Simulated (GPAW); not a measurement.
# Cl/Cu(100): work function by functional and basis, part 2 of 2

Wanted: work functions and dipole of Cl/Cu(100), with the cost of each level.

GPAW 26.7.0; GPAW, PAW setups; slab in vacuum, relaxation (the session's first sound run).

So far, upper work function (eV): step 2 (relaxation, PBE, GPAW) 5.52; step 3 (plane waves, PBE) 5.52; step 4 (self-consistent run: xc = "revPBE") 5.42; step 5 (self-consistent run: xc = "vdW-DF2", GPAW, PAW setups, GPAW) 5.94; step 6 (self-consistent run: xc = "LDA") 5.79.

## 7. OptPBE vdW: xc = "optPBE-vdW"

The same geometry under optPBE-vdW, to see how far the functional moves the levels against the vacuum (the van der Waals functionals take revPBE setups).

The input, run.py:

```python
import json
import numpy as np
from ase import Atoms
from gpaw import GPAW, PW

slab = Atoms(
    ['Cu', 'Cu', 'Cu', 'Cu', 'Cl'],
    positions=[
        [1.27633, 1.27633, 7.00000],
        [0.00000, 0.00000, 8.80500],
        [1.27633, 1.27633, 10.66377],
        [-0.00000, 0.00000, 12.46118],
        [1.27633, 1.27633, 14.91650]],
    cell=[[2.55266, 0.0, 0.0], [0.0, 2.55266, 0.0], [0.0, 0.0, 21.0122]],
    pbc=[True, True, False])

slab.calc = GPAW(mode=PW(400), xc='optPBE-vdW', kpts={'size': (12, 12, 1), 'gamma': True},
                 occupations={'name': 'fermi-dirac', 'width': 0.1}, nbands='160%',
                 convergence={'density': 1e-05}, maxiter=200,
                 poissonsolver={'dipolelayer': 'xy'},
                 symmetry={'tolerance': 1e-3}, txt='slab.txt')
result = {}
energy = slab.get_potential_energy()
fermi = slab.calc.get_fermi_level()
v = slab.calc.get_electrostatic_potential().mean((0, 1)) - fermi
n = slab.calc.get_pseudo_density().mean((0, 1))
L = slab.cell[2, 2]
z = np.arange(len(v)) * L / len(v)
low, high = slab.positions[:, 2].min(), slab.positions[:, 2].max()
below, above = np.interp([low - 4.8, high + 4.8], z, v)
slopes = [np.interp(x, z, np.gradient(v, z)) for x in (low - 4.8, high + 4.8)]
eps = np.array([[slab.calc.get_eigenvalues(k, s) for k in range(len(slab.calc.get_ibz_k_points()))]
                for s in range(slab.calc.get_number_of_spins())]) - fermi
top, bottom = eps[eps < 0].max(), eps[eps > 0].min()
dipole = slab.get_dipole_moment()[2]
print(f'energy {energy:.4f} eV, Fermi level {fermi:.4f} eV, dipole {dipole:.5f} e A')
print(f'potential 4.8 A off the faces, from the Fermi level: lower {below:.4f} eV, upper {above:.4f} eV')
print(f'slope of the potential there: lower {slopes[0]:.5f}, upper {slopes[1]:.5f} eV/A')
print(f'nearest levels on the mesh: {top:.4f} and {bottom:.4f} eV')
print('magnetic moment', round(slab.get_magnetic_moment(), 3))
result.update(energy=energy, fermi=fermi, dipole=dipole, below=below, above=above, slopes=slopes, edges=[top, bottom],
              z=z.tolist(), v=v.tolist(), n=n.tolist(), positions=slab.positions.tolist(),
              forces=slab.get_forces(apply_constraint=False).tolist(), moments=slab.get_magnetic_moments().tolist())
json.dump(result, open('result.json', 'w'))
```

Launch:

```console
$ OMP_NUM_THREADS=1 OPENBLAS_NUM_THREADS=1 python run.py
```

Elapsed: 2.4 min, on 1 thread of Arm Neoverse V1, shared host; peak memory 0.29 GiB.

This step gave:

```yaml
dipole_along_the_normal: -0.04088 e·Å
levels_nearest_the_fermi_level_on_the_mesh: -0.05314, 0.009260 eV from the Fermi level
upper_work_function: 5.741 eV
lower_work_function: 4.606 eV
```

The electrostatic potential energy of an electron (without an applied field's), less the Fermi level, planar mean oscillates, so the rows of the table below give means over windows of 1.82 Å about each position, cut where the curve ends. Its maxima inside the range that stand out by 2 % of the span (Å: eV): 7.9: -1.72, 9.8: -1.29, 11.6: -1.65, 13.7: 2.24. Its minima: 7.0: -15.8, 8.8: -16.1, 10.6: -15.9, 12.4: -16.0, 14.9: -26.6.

The electrostatic potential energy of an electron (without an applied field's), less the Fermi level, planar mean by z; means over each step:

| z (Å) | electrostatic potential energy of an electron (without an applied field's), less the Fermi level, planar mean (eV) |
| --- | --- |
| 0.91 | 4.66 |
| 2.73 | 4.60 |
| 4.55 | 4.43 |
| 6.37 | -4.84 |
| 8.19 | -8.11 |
| 10.01 | -7.71 |
| 11.83 | -8.11 |
| 13.65 | -2.20 |
| 15.47 | -7.99 |
| 17.29 | 5.65 |
| 19.11 | 5.74 |

The upper face's work function is 5.741 eV, against 5.523 eV in the first plane-wave PBE run at this geometry.

## 8. Self-consistent run: xc = "RPBE"

The same geometry under RPBE, to see how far the functional moves the levels against the vacuum.

Changes to run.py since step 7:

```diff
@@ -16,3 +16,3 @@
 
-slab.calc = GPAW(mode=PW(400), xc='optPBE-vdW', kpts={'size': (12, 12, 1), 'gamma': True},
+slab.calc = GPAW(mode=PW(400), xc='RPBE', kpts={'size': (12, 12, 1), 'gamma': True},
                  occupations={'name': 'fermi-dirac', 'width': 0.1}, nbands='160%',
```

Wall time 2 min (1 thread); peak memory 0.21 GiB.

Numbers from this step:

```yaml
dipole_along_the_normal: -0.04115 e·Å
levels_nearest_the_fermi_level_on_the_mesh: -0.02708, 0.1185 eV from the Fermi level
upper_work_function: 5.414 eV
lower_work_function: 4.272 eV
```

The electrostatic potential energy of an electron (without an applied field's), less the Fermi level, planar mean by z:

| z (Å) | electrostatic potential energy of an electron (without an applied field's), less the Fermi level, planar mean (eV) |
| --- | --- |
| 0.0 | 4.84 |
| 0.5 | 4.27 |
| 1.0 | 4.27 |
| 1.5 | 4.27 |
| 2.0 | 4.27 |
| 2.5 | 4.27 |
| 3.0 | 4.27 |
| 3.5 | 4.27 |
| 4.0 | 4.25 |
| 4.5 | 4.21 |
| 5.0 | 4.05 |
| 5.5 | 3.49 |
| 6.0 | 1.51 |
| 6.5 | -5.84 |
| 7.0 | -15.8 |
| 7.5 | -6.14 |
| 8.0 | -2.11 |
| 8.5 | -11.3 |
| 9.0 | -13.9 |
| 9.5 | -2.84 |
| 10.0 | -3.24 |
| 10.5 | -14.5 |
| 11.0 | -10.4 |
| 11.5 | -1.90 |
| 12.0 | -7.08 |
| 12.5 | -16.0 |
| 13.0 | -5.36 |
| 13.5 | 1.30 |
| 14.0 | 1.25 |
| 14.5 | -10.5 |
| 15.0 | -25.6 |
| 15.5 | -3.98 |
| 16.0 | 3.70 |
| 16.5 | 5.10 |
| 17.0 | 5.35 |
| 17.5 | 5.40 |
| 18.0 | 5.41 |
| 18.5 | 5.41 |
| 19.0 | 5.41 |
| 19.5 | 5.41 |
| 20.0 | 5.41 |
| 20.5 | 5.41 |

The upper face's work function is 5.414 eV, against 5.523 eV in the first plane-wave PBE run at this geometry.

## 9. Real-space grid: mode = "fd"

A real-space grid is a second complete basis, so it checks the plane-wave result.

Changes to run.py since step 8:

```diff
@@ -3,3 +3,3 @@
 from ase import Atoms
-from gpaw import GPAW, PW
+from gpaw import GPAW
 
@@ -16,3 +16,3 @@
 
-slab.calc = GPAW(mode=PW(400), xc='RPBE', kpts={'size': (12, 12, 1), 'gamma': True},
+slab.calc = GPAW(mode='fd', h=0.18, xc='PBE', kpts={'size': (12, 12, 1), 'gamma': True},
                  occupations={'name': 'fermi-dirac', 'width': 0.1}, nbands='160%',
```

The job ended after 11 min (1 thread; peak memory 0.96 GiB).

Numbers from this step:

| Quantity | Value |
| --- | --- |
| dipole along the normal | -0.03870 e·Å |
| levels nearest the Fermi level on the mesh | -0.03084, 0.1143 eV from the Fermi level |
| upper work function | 5.520 eV |
| lower work function | 4.445 eV |

The electrostatic potential energy of an electron (without an applied field's), less the Fermi level, planar mean by z:

z (Å), electrostatic potential energy of an electron (without an applied field's), less the Fermi level, planar mean (eV) and a bar from the least value:
```
      0.0        5.0 #############################
      0.5        4.4 #############################
      1.0        4.4 #############################
      1.5        4.4 #############################
      2.0        4.4 #############################
      2.5        4.4 #############################
      3.0        4.4 #############################
      3.5        4.4 #############################
      4.0        4.4 #############################
      4.5        4.4 #############################
      5.0        4.2 #############################
      5.5        3.7 ############################
      6.0        1.7 ##########################
      6.5       -5.7 ###################
      7.0      -15.8 #########
      7.5       -6.0 ###################
      8.0       -1.9 #######################
      8.5      -11.2 ##############
      9.0      -13.7 ###########
      9.5       -2.6 ######################
     10.0       -3.1 ######################
     10.5      -14.4 ###########
     11.0      -10.3 ###############
     11.5       -1.7 #######################
     12.0       -6.9 ##################
     12.5      -16.0 #########
     13.0       -5.2 ####################
     13.5        1.5 ##########################
     14.0        1.4 ##########################
     14.5      -10.4 ###############
     15.0      -25.3 
     15.5       -3.8 #####################
     16.0        3.8 ############################
     16.5        5.2 ##############################
     17.0        5.5 ##############################
     17.5        5.5 ##############################
     18.0        5.5 ##############################
     18.5        5.5 ##############################
     19.0        5.5 ##############################
     19.5        5.5 ##############################
     20.0        5.5 ##############################
     20.5        5.5 ##############################
```

The upper face's work function is 5.520 eV, against 5.523 eV in the first plane-wave PBE run at this geometry.

## 10. Atomic orbitals: mode = "lcao"

Atom-centred orbitals end a few angstrom from the surface, which tests how much the density's tail matters.

Changes to run.py since step 9:

```diff
@@ -16,4 +16,4 @@
 
-slab.calc = GPAW(mode='fd', h=0.18, xc='PBE', kpts={'size': (12, 12, 1), 'gamma': True},
-                 occupations={'name': 'fermi-dirac', 'width': 0.1}, nbands='160%',
+slab.calc = GPAW(mode='lcao', basis='dzp', h=0.18, xc='PBE', kpts={'size': (12, 12, 1), 'gamma': True},
+                 occupations={'name': 'fermi-dirac', 'width': 0.1}, nbands='120%',
                  convergence={'density': 1e-05}, maxiter=200,
```

Elapsed: 4.4 min, on 1 thread; peak memory 0.3 GiB.

This step gave:

```yaml
dipole_along_the_normal: -0.04272 e·Å
levels_nearest_the_fermi_level_on_the_mesh: -0.06330, 0.1132 eV from the Fermi level
upper_work_function: 5.314 eV
lower_work_function: 4.128 eV
```

The electrostatic potential energy of an electron (without an applied field's), less the Fermi level, planar mean by z:

z (Å), electrostatic potential energy of an electron (without an applied field's), less the Fermi level, planar mean (eV) and a bar from the least value:
```
      0.0        4.7 #############################
      0.5        4.1 #############################
      1.0        4.1 #############################
      1.5        4.1 #############################
      2.0        4.1 #############################
      2.5        4.1 #############################
      3.0        4.1 #############################
      3.5        4.1 #############################
      4.0        4.1 #############################
      4.5        4.1 #############################
      5.0        4.0 #############################
      5.5        3.4 ############################
      6.0        1.5 ##########################
      6.5       -5.8 ###################
      7.0      -15.9 #########
      7.5       -6.2 ###################
      8.0       -2.1 #######################
      8.5      -11.3 ##############
      9.0      -13.8 ###########
      9.5       -2.8 ######################
     10.0       -3.2 ######################
     10.5      -14.5 ###########
     11.0      -10.4 ###############
     11.5       -1.8 #######################
     12.0       -7.0 ##################
     12.5      -16.0 #########
     13.0       -5.2 ####################
     13.5        1.4 ##########################
     14.0        1.3 ##########################
     14.5      -10.5 ###############
     15.0      -25.4 
     15.5       -3.8 #####################
     16.0        3.8 #############################
     16.5        5.2 ##############################
     17.0        5.3 ##############################
     17.5        5.3 ##############################
     18.0        5.3 ##############################
     18.5        5.3 ##############################
     19.0        5.3 ##############################
     19.5        5.3 ##############################
     20.0        5.3 ##############################
     20.5        5.3 ##############################
```

The upper face's work function is 5.314 eV, against 5.523 eV in the first plane-wave PBE run at this geometry.

## 11. Cost and result by level

Times are for 1 thread of Arm Neoverse V1, shared host. The series side by side:

| no. | run | upper work function (eV) | lower work function (eV) | time | memory (GiB) |
| --- | --- | --- | --- | --- | --- |
| 1 | pw | 5.523 | 4.455 | 1.8 min | 0.21 |
| 2 | revPBE | 5.416 | 4.297 | 2 min | 0.21 |
| 3 | vdW DF2 | 5.940 | 4.819 | 2 min | 0.29 |
| 4 | LDA | 5.788 | 4.819 | 92 s | 0.21 |
| 5 | optPBE vdW | 5.741 | 4.606 | 2.4 min | 0.29 |
| 6 | RPBE | 5.414 | 4.272 | 2 min | 0.21 |
| 7 | fd | 5.520 | 4.445 | 11 min | 0.96 |
| 8 | lcao | 5.314 | 4.128 | 4.4 min | 0.3 |

## 12. Side by side

Results and costs are gathered.

This step: comparison of work functions, dipole and cost (GPAW 26.7.0).

Ladder, by row:

| step | code | work function, upper (eV) | work function, lower (eV) | dipole (e Å) | wall time (s) | peak memory (GiB) | threads |
| --- | --- | --- | --- | --- | --- | --- | --- |
| pw | GPAW | 5.523 | 4.455 | -0.03847 | 110.2 | 0.21 | 1 |
| revPBE | GPAW | 5.416 | 4.297 | -0.04029 | 118.6 | 0.21 | 1 |
| vdW-DF2 | GPAW | 5.94 | 4.819 | -0.04035 | 121.2 | 0.29 | 1 |
| LDA | GPAW | 5.788 | 4.819 | -0.03491 | 91.91 | 0.21 | 1 |
| optPBE-vdW | GPAW | 5.741 | 4.606 | -0.04088 | 142.1 | 0.29 | 1 |
| RPBE | GPAW | 5.414 | 4.272 | -0.04115 | 117.1 | 0.21 | 1 |
| fd | GPAW | 5.52 | 4.445 | -0.0387 | 683.1 | 0.96 | 1 |
| lcao | GPAW | 5.314 | 4.128 | -0.04272 | 264.3 | 0.3 | 1 |

## 13. A changed run

One more run, with changed settings.

This step: GPAW, PAW setups; slab in vacuum (GPAW 26.7.0).

Changes to run.py since step 10:

```diff
@@ -3,3 +3,3 @@
 from ase import Atoms
-from gpaw import GPAW
+from gpaw import GPAW, PW
 
@@ -16,5 +16,5 @@
 
-slab.calc = GPAW(mode='lcao', basis='dzp', h=0.18, xc='PBE', kpts={'size': (12, 12, 1), 'gamma': True},
-                 occupations={'name': 'fermi-dirac', 'width': 0.1}, nbands='120%',
-                 convergence={'density': 1e-05}, maxiter=200,
+slab.calc = GPAW(mode=PW(60), xc='PBE', kpts={'size': (12, 12, 1), 'gamma': True},
+                 occupations={'name': 'fermi-dirac', 'width': 0.1}, nbands='160%',
+                 convergence={'density': 1e-05}, maxiter=75,
                  poissonsolver={'dipolelayer': 'xy'},
```

Wall time 49 s (1 thread); peak memory 0.12 GiB.

The run finished. A setting was moved off its sound value on purpose, so it serves as a test and not as the result.

The fault put into the input: a cutoff far too low (ecut = 60).

The two runs compared:

| quantity | this run | sound run | difference |
| --- | --- | --- | --- |
| dipole along the normal (e·Å) | -0.076710 | -0.038473 | -0.0382 |

The two runs differ clearly in the dipole along the normal: -0.0767 e·Å against -0.0385 e·Å.

## 14. Summary of results

- work function, upper and lower face: 5.523 and 4.455 eV
- dipole along the normal: -0.0385 e Å

In words: With plane waves and PBE the work function is 5.52 eV on the upper face and 4.45 eV on the lower. The two faces differ by 1.1 eV, the step that the slab's dipole makes (e p/(ε0 A) gives 1.1 eV), so the dipole layer is needed. Over the sound runs of the table the upper face's work function spans 5.314 (lcao) to 5.940 eV (vdW-DF2). Atomic orbitals miss the plane-wave value by -0.21 eV, since they describe the tail of the density in the vacuum poorly. The cell of 6.52 Å² holds one Cl, started on one chosen site; other sites and coverages weren't tried. The in-plane lattice was kept as typed, which isn't the functional's own and leaves some strain; spin-orbit coupling and temperature are left out.

[Logs are printed without paths, hosts, clocks, repeated set-up lines and the standing remarks that a program may print on its own settings, such as how far it seeks lower states.]

[Hosts, paths, dates, database ids (printed as entryN), source tags and the programs' standing remarks are cut or masked in the printed files.]
